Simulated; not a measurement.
**One crystal, many levels of theory: WSi2N4/WSi2N4 (MoSi2N4 type bilayer)**

Aim: the gap of WSi2N4/WSi2N4 (MoSi2N4 type bilayer) at several levels of theory on one structure, with the time that each takes.

Method: density functionals, hybrids and G0W0, plane waves, PAW.

Most raw output is cut from this account.

## 1. Starting point

The cell holds 14 atoms: 2 W, 8 N and 4 Si. Cell: a = 2.883 Å, b = 2.883 Å, c = 56.900 Å, α = 90.0°, β = 90.0°, γ = 120.0°. It derives from N4Si2W1. Regions: layer 1 (WSi2N4), 7 atoms (1 W, 4 N and 2 Si); layer 2 (WSi2N4), 7 atoms (1 W, 4 N and 2 Si). Vacuum lies along c.

Coordinates:

```cif
data_structure
_symmetry_space_group_name_H-M 'P 1'
_symmetry_Int_Tables_number 1
_cell_length_a 2.8826
_cell_length_b 2.8826
_cell_length_c 56.9000
_cell_angle_alpha 90.000
_cell_angle_beta 90.000
_cell_angle_gamma 120.000
_cell_volume 409.46
loop_
_atom_site_label
_atom_site_type_symbol
_atom_site_fract_x
_atom_site_fract_y
_atom_site_fract_z
_atom_site_occupancy
W1 W 0.00000 0.00000 0.41332 1
N2 N 0.33333 0.66667 0.43514 1
N3 N 0.33333 0.66667 0.39148 1
Si4 Si 0.33333 0.66667 0.46560 1
Si5 Si 0.33333 0.66667 0.36099 1
N6 N 0.66667 0.33333 0.47446 1
N7 N 0.66667 0.33333 0.35206 1
W8 W 0.66667 0.33333 0.58668 1
N9 N 0.33333 0.66667 0.60852 1
N10 N 0.33333 0.66667 0.56486 1
Si11 Si 0.33333 0.66667 0.63901 1
Si12 Si 0.33333 0.66667 0.53440 1
N13 N 0.00000 0.00000 0.64794 1
N14 N 0.00000 0.00000 0.52554 1
```

The structure was relaxed with PBEsol-D3(BJ). At the settings of the band run the largest force is still 0.09 eV/Å. The runs that relaxed it are not among those shown. Spin-orbit coupling is left out unless a step names it. The Coulomb interaction is cut off across the vacuum.

The logs state that the PAW files were generated under PBE.

## 2. PBEsol on the 9×9×1 mesh

Levels along a band path and on the mesh show where this functional puts the band edges.

This step: DFT, PBEsol, plane waves, PAW; PAW set soft_1.

Input file input.yaml:

```yaml
crystal:
  lattice:
    - [2.8825925047, 0.0, 0.0]
    - [-1.4412962523, 2.4963983378, 0.0]
    - [0.0, 0.0, 56.9]
  atoms:
    - { symbol: W, position: [0.0, 0.0, 0.4133203399] }
    - { symbol: "N", position: [0.3333333333, 0.6666666667, 0.4351404233] }
    - { symbol: "N", position: [0.3333333333, 0.6666666667, 0.3914787522] }
    - { symbol: Si, position: [0.3333333333, 0.6666666667, 0.4656037339] }
    - { symbol: Si, position: [0.3333333333, 0.6666666667, 0.3609861213] }
    - { symbol: "N", position: [0.6666666667, 0.3333333333, 0.4744589381] }
    - { symbol: "N", position: [0.6666666667, 0.3333333333, 0.352058323] }
    - { symbol: W, position: [0.6666666667, 0.3333333333, 0.5866796601] }
    - { symbol: "N", position: [0.3333333333, 0.6666666667, 0.6085212478] }
    - { symbol: "N", position: [0.3333333333, 0.6666666667, 0.5648595767] }
    - { symbol: Si, position: [0.3333333333, 0.6666666667, 0.6390138787] }
    - { symbol: Si, position: [0.3333333333, 0.6666666667, 0.5343962661] }
    - { symbol: "N", position: [0.0, 0.0, 0.647941677] }
    - { symbol: "N", position: [0.0, 0.0, 0.5255410619] }
  periodic: [true, true, false]
kpoints:
  mp_grid: { grid: [9, 9, 1] }
  band_path:
    path:
      - [0, 0, 0]
      - [0.5, 0, 0]
      - [0.3333333333333, 0.3333333333333, 0]
      - [0, 0, 0]
    npoints: 10
hamiltonian:
  xc: pbesol
  pseudopotentials: { kind: paw, paw: { folder: soft_1 }, xc_functional: pbe }
scf:
  occupations: { method: fermi_dirac, width: 0.02 }
  n_extra_bands: 8
output:
  eigenvalues: true
  forces: true
  stress: true
  write_density: true
  write_potential: true
  elf: true
  volumetric_format: npy
```

Run with:

```
$ dft run input.yaml --threads 3 --pin off --max-ram 92160MiB --backend cuda --events-out ev --progress --plain --runs-dir out --devices 1 --max-vram 13GiB
```

Elapsed: 11 s, on 1 × NVIDIA H100 80GB HBM3 (shared by 6 runs) with 3 threads of AMD EPYC 7R13 (Zen 3), shared host; peak memory 1.1 GiB.

Numbers from this step:

```
filled bands                    : 42
gap                             : 1.876 eV
valence top at                  : Γ
conduction bottom at            : M
least direct gap                : 2.442 eV
cell height                     : 56.90 Å
thickness between outer atoms   : 16.84 Å
ionisation potential (top face) : 5.118 eV
electron affinity (top face)    : 3.242 eV
```

Over mesh and path the gap is 1.876 eV, from k = Γ to k = (0.500, 0.000, 0.000). The least direct gap found is 2.442 eV, at k = (0.333, 0.333, 0.000). On the 9×9×1 mesh alone the same run gives 2.000 eV, so that mesh misses an edge of PBEsol: 2.000 − 1.876 = +0.124 eV. The program's warnings for this run: xc potential rough in thin density.

## 3. PBEsol+SOC on the 9×9×1 mesh

This run has two-component orbitals with spin-orbit coupling.

This step: DFT, PBEsol with spin-orbit coupling, plane waves, PAW; PAW set soft_1.

input.yaml, as its differences from that of step 2:

```diff
@@ -24,14 +24,13 @@
   band_path:
-    path:
-      - [0, 0, 0]
-      - [0.5, 0, 0]
-      - [0.3333333333333, 0.3333333333333, 0]
-      - [0, 0, 0]
-    npoints: 10
+    path: [[0.0, 0.0, 0.0], [0.5, 0.0, 0.0], [0.3333333333, 0.3333333333, 0.0]]
+    npoints: 1
 hamiltonian:
   xc: pbesol
-  pseudopotentials: { kind: paw, paw: { folder: soft_1 }, xc_functional: pbe }
+  pseudopotentials: { kind: paw_fr, paw: { folder: soft_1 }, xc_functional: pbe }
 scf:
-  occupations: { method: fermi_dirac, width: 0.02 }
-  n_extra_bands: 8
+  occupations: { method: fixed }
+  n_extra_bands: 16
+magnetization:
+  noncollinear: true
+  spin_orbit: true
 output:
@@ -40,5 +39 @@
   stress: true
-  write_density: true
-  write_potential: true
-  elf: true
-  volumetric_format: npy
```

Wall time 12 s (1 × NVIDIA H100 80GB HBM3 (shared by 6 runs) with 3 threads); peak memory 1.1 GiB; 17 s of CPU time.

Numbers from this step:

```yaml
gap: 1.872 eV
valence_top_at: Γ
conduction_bottom_at: M
least_direct_gap: 2.222 eV
cell_height: 56.90 Å
thickness_between_outer_atoms: 16.84 Å
ionisation_potential_top_face: 5.118 eV
electron_affinity_top_face: 3.246 eV
```

Over mesh and listed points the gap is 1.872 eV, from k = Γ to k = (0.500, 0.000, 0.000). The least direct gap found is 2.222 eV, at k = (0.333, 0.333, 0.000). On the 9×9×1 mesh alone the same run gives 1.995 eV, so that mesh misses an edge of PBEsol+SOC: 1.995 − 1.872 = +0.123 eV. PBEsol+SOC against PBEsol: 1.872 − 1.876 = −0.004 eV, with the same mesh, set of files (read in its fully relativistic form for the spin-orbit run) and cutoff, and both edges at the same k points. The spin-orbit run sees mesh and listed points alone, so its gap is an upper bound: the coupling can move an edge off these points, and the change over the zone, its sign included where it is small, is not known.

## 4. HSE06 on the 9×9×1 mesh

HSE06 mixes in a quarter of exact exchange at short range.

This step: DFT, HSE06, plane waves, PAW; PAW set soft_1.

input.yaml, as its differences from that of step 3:

```diff
@@ -27,13 +27,12 @@
 hamiltonian:
-  xc: pbesol
-  pseudopotentials: { kind: paw_fr, paw: { folder: soft_1 }, xc_functional: pbe }
+  xc: hse06
+  pseudopotentials: { kind: paw, paw: { folder: soft_1 } }
 scf:
   occupations: { method: fixed }
-  n_extra_bands: 16
-magnetization:
-  noncollinear: true
-  spin_orbit: true
+  n_extra_bands: 8
 output:
   eigenvalues: true
-  forces: true
-  stress: true
+  write_density: true
+  write_potential: true
+  elf: true
+  volumetric_format: npy
```

Wall time 74 s (1 × NVIDIA H100 80GB HBM3 (shared by 6 runs) with 3 threads); peak memory 2.5 GiB; 2 min of CPU time.

Numbers from this step:

```
gap                             : 2.628 eV
valence top at                  : Γ
conduction bottom at            : K
least direct gap                : 3.032 eV
ionisation potential (top face) : 5.541 eV
electron affinity (top face)    : 2.913 eV
exact-exchange fraction         : 0.25
```

Over mesh and listed points the gap is 2.628 eV, from k = Γ to k = (0.333, 0.333, 0.000). The least direct gap found is 3.032 eV, at k = (0.333, 0.333, 0.000). HSE06 against PBEsol: 2.628 − 1.876 = +0.752 eV. Mesh, set of files and cutoff are the same, but the conduction bottom lies at another k point, so this need not be the shift of one pair of states. The program's warnings for this run: xc potential rough in thin density.

## 5. G0W0@PBEsol, 9×9×1 mesh, 603 empty bands, screening to 75 eV, PAW set soft_1 files

G0W0 replaces the xc potential by a self-energy built once from the orbitals of the start. Levels are corrected in the window of bands that the input names, at points of the mesh.

This step: G0W0 on PBEsol, plane waves, PAW; PAW set soft_1.

input.yaml, as its differences from that of step 4:

```diff
@@ -23,16 +23,13 @@
   mp_grid: { grid: [9, 9, 1] }
-  band_path:
-    path: [[0.0, 0.0, 0.0], [0.5, 0.0, 0.0], [0.3333333333, 0.3333333333, 0.0]]
-    npoints: 1
 hamiltonian:
-  xc: hse06
-  pseudopotentials: { kind: paw, paw: { folder: soft_1 } }
+  xc: pbesol
+  pseudopotentials: { kind: paw, paw: { folder: soft_1 }, xc_functional: pbe }
 scf:
   occupations: { method: fixed }
-  n_extra_bands: 8
-output:
-  eigenvalues: true
-  write_density: true
-  write_potential: true
-  elf: true
-  volumetric_format: npy
+  convergence: { dr2_threshold: 1.0e-10 }
+gw:
+  n_empty_bands: 603
+  ecut_chi: 75.0
+  qp_bands: [v4, c4]
+  qp_kpoints: band_edges
+  screening: { model: contour_deformation }
```

Wall time 1.8 min (1 × NVIDIA H100 80GB HBM3 (shared by 6 runs) with 3 threads); peak memory 3.1 GiB; 3.3 min of CPU time.

Numbers from this step:

```
bands summed                                    : 645
plane waves in the screening matrix             : 573
G0W0 gap over the corrected points              : 2.811 eV
k of the valence top                            : 0, 0, 0
k of the conduction bottom                      : 0, 0.4444, 0
starting gap on the mesh                        : 2.000 eV
Z at the valence top                            : 0.7816
Z at the conduction bottom                      : 0.8141
least direct G0W0 gap over the corrected points : 3.246 eV
```

Over 9 of 12 irreducible mesh points the G0W0 gap is 2.811 eV, from k = Γ to k = (0.000, 0.444, 0.000). The PBEsol gap of this run on the mesh is 2.000 eV. The two states that bound the G0W0 gap lie that far apart at the start, so the correction of the gap is 2.811 − 2.000 = +0.811 eV.

## 6. Gap and time by level

Each gap is the least one over the points named; times are wall times on shared hosts, not benchmarks. A G0W0 time includes the run's own self-consistent start. Runs with listed points see these and the mesh alone, so an edge that moves elsewhere is missed. Rows marked * are further runs, not shown as steps, whose inputs differ from the G0W0 step on the same start in the columns given; solver thresholds can differ too.

```
       level   mesh       files, cutoff  bands summed, screening                           points  gap (eV)  valence top      conduction bottom  least direct gap (eV)     time
      PBEsol  9×9×1  soft_1 PAW, 420 eV                        -                    mesh and path     1.876            Γ  (0.500, 0.000, 0.000)                  2.442     11 s
  PBEsol+SOC  9×9×1  soft_1 PAW, 420 eV                        -           mesh and listed points     1.872            Γ  (0.500, 0.000, 0.000)                  2.222     12 s
       HSE06  9×9×1  soft_1 PAW, 420 eV                        -           mesh and listed points     2.628            Γ  (0.333, 0.333, 0.000)                  3.032     74 s
G0W0@PBEsol*  9×9×1  soft_1 PAW, 420 eV               286, 41 eV  9 of 12 irreducible mesh points     2.708            Γ  (0.000, 0.444, 0.000)                  3.262     93 s
 G0W0@PBEsol  9×9×1  soft_1 PAW, 420 eV               645, 75 eV  9 of 12 irreducible mesh points     2.811            Γ  (0.000, 0.444, 0.000)                  3.246  1.8 min
```

## 7. Summary of results

```
PBEsol, over mesh and path                                           : 1.876 eV
PBEsol+SOC, over mesh and listed points                              : 1.872 eV
HSE06, over mesh and listed points                                   : 2.628 eV
G0W0@PBEsol (645 bands, 9×9×1), over 9 of 12 irreducible mesh points : 2.811 eV
known limits                                                         : finite bands, screening cutoff and k mesh; no spin-orbit coupling in G0W0
```

In words: The rows run from 1.872 eV (PBEsol+SOC) to 2.811 eV (G0W0@PBEsol (645 bands, 9×9×1)). They differ in bands and screening cutoff of G0W0 and the points over which the gap was sought as well as in level, so only pairs that share these are like for like. PBEsol+SOC against PBEsol: 1.872 − 1.876 = −0.004 eV, with the same mesh, set of files (read in its fully relativistic form for the spin-orbit run) and cutoff, and both edges at the same k points. The spin-orbit run sees mesh and listed points alone, so its gap is an upper bound: the coupling can move an edge off these points, and the change over the zone, its sign included where it is small, is not known. G0W0@PBEsol (645 bands, 9×9×1) moves the gap of its own start on the mesh by 2.811 − 2.000 = +0.811 eV, between the same two levels. Over mesh and path, PBEsol puts the conduction bottom at k = (0.500, 0.000, 0.000), where no G0W0 correction was computed. The G0W0 gap over the whole zone is therefore not known from this run; at its settings it can only be equal to or under the 2.811 eV found, and no correction is carried over from another point. For the start itself the gap is 1.876 eV over mesh and path and 2.000 eV on the mesh of the G0W0 run. What spin-orbit coupling does to the G0W0 levels was not computed, so no sum with the G0W0 gap is formed. For G0W0@PBEsol: from 286 bands and 41 eV to 645 bands and 75 eV the gap moves by 2.811 − 2.708 = +0.103 eV; bands and screening cutoff rise together, so their parts are not told apart. Two runs can't test a law of convergence, so the limit is not known. The G0W0 runs are scalar-relativistic. No pair of G0W0 runs that differ in the mesh alone is shown (9×9×1 is a supercell whose nearest images lie 26 Å apart), so the error from the mesh is not known here. G0W0 is shown with one set of atomic data (soft_1 PAW), so the error from the files is not known here.

[Paths, hosts, dates, memory and timing lines, banners, echoed tables and standing remarks are left out of the program output.]

[Logs are printed without paths, hosts, clocks, repeated set-up lines and the standing remarks that a program may print on its own settings, such as how far it seeks lower states.]

[Runs of the session that timed out or met a known fault of the program may be left out.]

[Cells called generated may have been cut or substituted from an entry of the Crystallography Open Database or the Materials Project.]

[Hosts, paths, dates, database ids (printed as entryN), source tags and the programs' standing remarks are cut or masked in the printed files.]
